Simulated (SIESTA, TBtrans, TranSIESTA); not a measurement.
# Transport through 5 atomic layers of AlAs(001), As-terminated, between Al(100) leads, part 2 of 2

Aim: how much does the transmission of 5 atomic layers of AlAs(001), As-terminated, between Al(100) leads hang on the level of theory, and what does each level cost? The current runs along the third cell vector; the first and last atoms are layers of the leads.

SIESTA 5.4.2, TranSIESTA 5.4.2 and TBtrans 5.4.2; PBE, numerical atomic orbitals (DZP), PseudoDojo norm-conserving files converted to PSML; other levels are named step by step (the session's first sound run).

So far, conductance (G₀): step 4 (transmission at zero bias, case PBE, DZP) 0.322; step 7 (LDA PseudoDojo norm-conserving, case functional LDA) 0.339; step 9 (case energy shift 0.02 Ry) 0.336.

## Step 11: Transmission at zero bias, case basis SZP

This step: PBE, numerical atomic orbitals (SZP), PseudoDojo norm-conserving files converted to PSML; open system by non-equilibrium Green functions (TBtrans 5.4.2).

The input, TBT.fdf:

```
TS.Voltage 0 eV
%block TBT.k
  12 0 0 0.0
  0 12 0 0.0
  0 0 1 0.0
%endblock TBT.k
%block TBT.Contour.line
  from -1.02 eV to 1.02 eV
  delta 0.04 eV
  method mid-rule
%endblock TBT.Contour.line
TBT.T.Bulk true
TBT.DOS.Gf true
TBT.T.Eig 0
TBT.Elecs.Eta 0.0001 eV
%include DEV.fdf
```

On the command line:

```bash
OMP_NUM_THREADS=1 mpirun -n 4 tbtrans TBT.fdf > szp.tbt0.out
```

The job ended after 53 s (4 MPI ranks of Arm Neoverse V1, shared host; peak memory 0.22 GiB).

One spin. Transmission against energy, zero at the Fermi level:

```tsv
energy (eV)	transmission
-1.000	0.214
-0.920	0.190
-0.800	0.197
-0.720	0.198
-0.600	0.190
-0.520	0.222
-0.440	0.223
-0.320	0.221
-0.240	0.245
-0.160	0.274
-0.040	0.278
0.000	0.294
0.040	0.326
0.160	0.400
0.240	0.491
0.320	0.507
0.440	0.553
0.520	0.581
0.600	0.605
0.720	0.640
0.800	0.630
0.920	0.705
1.000	0.733
```

The conductance is 0.304 G0, 5.5 % under that of the case PBE, DZP. Per area that is a resistance of 0.00693 Ω µm², or 6.27 fΩ m² once the contact resistance of the lead's 3.210 channels (thermal mean) is taken off.

## Step 12: Levels compared

This step: transmission of one junction over levels of basis, functional and code, with cost (SIESTA post-processed).

The levels are set side by side. They share one geometry, unless a row names other leads, so they differ by the settings that each row names.

Times from shared hosts. Ladder, by row:

```tsv
level	program	T at E_F, sum over listed spins	conductance (G0)	r.m.s. of T(E) from the first row	core-minutes, all zero-bias steps
PBE, DZP	TBtrans	0.3094	0.3218	0	39.5
functional LDA	TBtrans	0.3249	0.3392	0.0235	34.15
energy shift 0.02 Ry	TBtrans	0.3231	0.3361	0.01406	25.2
basis SZP	TBtrans	0.2938	0.3041	0.02365	14.27
```

1e-10 stands for smaller values and for energies where a level's lead has no channel. Transmission against energy, zero at the Fermi level:

```tsv
energy (eV)	PBE, DZP	functional LDA	energy shift 0.02 Ry	basis SZP
-1.000	0.226	0.240	0.231	0.214
-0.920	0.205	0.217	0.209	0.190
-0.800	0.214	0.231	0.230	0.197
-0.680	0.202	0.210	0.207	0.191
-0.600	0.204	0.214	0.211	0.190
-0.520	0.212	0.220	0.219	0.222
-0.400	0.223	0.235	0.235	0.206
-0.280	0.253	0.268	0.264	0.239
-0.200	0.289	0.301	0.300	0.261
-0.120	0.282	0.303	0.307	0.267
0.000	0.309	0.325	0.323	0.294
0.120	0.415	0.434	0.427	0.380
0.200	0.435	0.467	0.459	0.422
0.280	0.504	0.522	0.522	0.470
0.400	0.552	0.595	0.571	0.509
0.520	0.605	0.626	0.619	0.581
0.600	0.633	0.667	0.648	0.605
0.680	0.657	0.683	0.672	0.632
0.800	0.662	0.703	0.680	0.630
0.920	0.732	0.768	0.757	0.705
1.000	0.763	0.781	0.775	0.733
```

## Step 13: Self-consistent junction, 0 V

This step: PBE, numerical atomic orbitals (DZP), PseudoDojo norm-conserving files converted to PSML; open system by non-equilibrium Green functions (TranSIESTA 5.4.2).

Changed here: bulk no. Taking the junction's own Hamiltonian in the lead layers tests how bulk-like they are.

The input, DEV.fdf:

```
SystemLabel DEV
NumberOfAtoms 31
NumberOfSpecies 2
%block ChemicalSpeciesLabel
  1 13 Al
  2 33 As
%endblock ChemicalSpeciesLabel
LatticeConstant 1.0 Ang
%block LatticeVectors
  4.040000 0.000000 0.000000
  0.000000 4.040000 0.000000
  0.000000 0.000000 32.862418
%endblock LatticeVectors
AtomicCoordinatesFormat Ang
%block AtomicCoordinatesAndAtomicSpecies
  0.000000 0.000000 1.010000 1
  2.020000 2.020000 1.010000 1
  2.020000 0.000000 3.030000 1
  0.000000 2.020000 3.030000 1
  0.000000 0.000000 5.050000 1
  2.020000 2.020000 5.050000 1
  2.020000 0.000000 7.070000 1
  0.000000 2.020000 7.070000 1
  0.000000 0.000000 9.090000 1
  2.020000 2.020000 9.090000 1
  2.020000 0.000000 11.110000 1
  0.000000 2.020000 11.110000 1
  0.000000 0.000000 12.548749 2
  2.020000 0.000000 13.984979 1
  2.020000 2.020000 15.421209 2
  0.000000 2.020000 16.857439 1
  0.000000 0.000000 18.293669 2
  2.020000 0.000000 19.732418 1
  0.000000 2.020000 19.732418 1
  0.000000 0.000000 21.752418 1
  2.020000 2.020000 21.752418 1
  2.020000 0.000000 23.772418 1
  0.000000 2.020000 23.772418 1
  0.000000 0.000000 25.792418 1
  2.020000 2.020000 25.792418 1
  2.020000 0.000000 27.812418 1
  0.000000 2.020000 27.812418 1
  0.000000 0.000000 29.832418 1
  2.020000 2.020000 29.832418 1
  2.020000 0.000000 31.852418 1
  0.000000 2.020000 31.852418 1
%endblock AtomicCoordinatesAndAtomicSpecies
XC.Functional GGA
XC.Authors PBE
PAO.BasisSize DZP
PAO.EnergyShift 0.01 Ry
PAO.SplitNorm 0.15
Mesh.Cutoff 250 Ry
ElectronicTemperature 300 K
Spin non-polarized
MaxSCFIterations 200
SCF.MustConverge true
SCF.DM.Tolerance 0.002
SCF.H.Tolerance 0.03 eV
TS.SCF.DM.Tolerance 0.0001
TS.SCF.H.Tolerance 2.205e-04 Ry
SCF.Mixer.Method Pulay
SCF.Mixer.Weight 0.05
SCF.Mixer.History 10
WriteMullikenPop 1
%block kgrid.MonkhorstPack
  6 0 0 0.0
  0 6 0 0.0
  0 0 2 0.0
%endblock kgrid.MonkhorstPack
%block TS.Elecs
  Left
  Right
%endblock TS.Elecs
%block TS.Elec.Left
  HS ELEC.TSHS
  chemical-potential Left
  semi-inf-direction -A3
  electrode-position 1
  bulk false
  Eta 0.0001 eV
  Out-of-core true
  tbt.Out-of-core false
%endblock TS.Elec.Left
%block TS.Elec.Right
  HS ELEC.TSHS
  chemical-potential Right
  semi-inf-direction +A3
  electrode-position end -1
  bulk false
  Eta 0.0001 eV
  Out-of-core true
  tbt.Out-of-core false
%endblock TS.Elec.Right
%block TS.ChemPots
  Left
  Right
%endblock TS.ChemPots
%block TS.ChemPot.Left
  mu V/2
  contour.eq
    begin
      C-Left
      T-Left
    end
%endblock TS.ChemPot.Left
%block TS.Contour.C-Left
  part circle
  from -60.0 eV + V/2 to -10 kT + V/2
  points 40
  method g-legendre
%endblock TS.Contour.C-Left
%block TS.Contour.T-Left
  part tail
  from prev to inf
  points 10
  method g-fermi
%endblock TS.Contour.T-Left
%block TS.ChemPot.Right
  mu -V/2
  contour.eq
    begin
      C-Right
      T-Right
    end
%endblock TS.ChemPot.Right
%block TS.Contour.C-Right
  part circle
  from -60.0 eV - V/2 to -10 kT - V/2
  points 40
  method g-legendre
%endblock TS.Contour.C-Right
%block TS.Contour.T-Right
  part tail
  from prev to inf
  points 10
  method g-fermi
%endblock TS.Contour.T-Right
TS.Elecs.Neglect.Principal true
TS.Contours.Eq.Pole 2.5 eV
%block TS.Contours.nEq
  neq
%endblock TS.Contours.nEq
%block TS.Contour.nEq.neq
  part line
  from -|V|/2 - 5 kT to |V|/2 + 5 kT
  delta 0.02 eV
  method mid-rule
%endblock TS.Contour.nEq.neq
Diag.ParallelOverK true
SaveElectrostaticPotential true
DM.UseSaveDM true
SolutionMethod transiesta
TS.Voltage 0 eV
TS.SCF.dQ.Converge false
TS.Contours.nEq.Eta 0.005 eV
```

On the command line:

```bash
OMP_NUM_THREADS=1 mpirun -n 4 siesta DEV.fdf > dzp.v0.scf0.out
```

Elapsed: 7 min, on 4 MPI ranks; peak memory 1.6 GiB.

The run finished with changed settings (bulk = false); it serves as a test.

The cycle met its tolerances with 1.0 electrons missing, so this case is not a sound solution and its transmission is not used. The charge balance is the check that shows it.

The two runs compared:

```tsv
quantity	this run	sound run	difference
excess charge of the open region (e)	-1.03	0.00329	-1.03
```

One result that differs is the excess charge of the open region, -1.03 e against 0.00329 e.

## Step 14: Transmission at zero bias

This step: PBE, numerical atomic orbitals (DZP), PseudoDojo norm-conserving files converted to PSML; open system by non-equilibrium Green functions (TBtrans 5.4.2).

TBT.fdf is that of step 11.

On the command line:

```bash
OMP_NUM_THREADS=1 mpirun -n 4 tbtrans TBT.fdf > dzp.v0.tbt0.out
```

The job ended after 2.4 min (4 MPI ranks; peak memory 0.26 GiB).

The run finished with changed settings (bulk = false); it serves as a test.

The cycle met its tolerances with 1.0 electrons missing, so this case is not a sound solution and its transmission is not used. The charge balance is the check that shows it.

Side by side:

```tsv
quantity	this run	sound run	difference
transmission at the Fermi level	0.25971	0.30940	-0.0497
conductance (G₀)	0.26803	0.32181	-0.0538
conductance per area (S/m²)	1.272e14	1.528e14	-2.6e13
```

One result that differs is the conductance, 0.268 G₀ against 0.322 G₀.

## Step 15: What came out

```yaml
conductance_pbe_dzp: 0.322 G₀
conductance_functional_lda: 0.339 G₀
conductance_energy_shift_0p02_ry: 0.336 G₀
conductance_basis_szp: 0.304 G₀
```

The conductance is 0.322 G0 by PBE, DZP and spans 0.304 (basis SZP) to 0.339 G0 (functional LDA) over the 4 levels of the ladder counted here; side tests aren't counted. So the choice hardly matters here. In the case PBE, DZP the junction passes 10.0 % of what the lead's channels allow. Among rungs that give a conductance the cost spans 14 to 40 core-minutes on shared hosts, where costs within about 30 % count as alike and the number of cycles enters too; among the ladder's rungs the cheapest within 10 % of the conductance by PBE, DZP is basis SZP, a match at the Fermi level that need not hold over the whole curve. The geometry stands as built, unrelaxed; at zero bias the first case bears forces up to 2.5 eV/Å on atoms away from the electrode layers. The transverse mesh and the energy step were not refined, so the conductance is not shown to be converged. TranSIESTA warns that the electrodes have fewer than the 20 k-points along the current that it recommends. The barrier is strained to the lead's lattice, with one termination and registry; semilocal functionals give it too small a gap. Of the session's 18 records, 5 are not shown: repeated electrode runs and relaxations, cycles of the same form as earlier ones, some side tests of settings, or summaries that rest on unsound runs.

[Logs are printed without paths, hosts, clocks, repeated set-up lines and the standing remarks that a program may print on its own settings, such as how far it seeks lower states.]

[Hosts, paths, dates, database ids (printed as entryN), source tags and the programs' standing remarks are cut or masked in the printed files.]
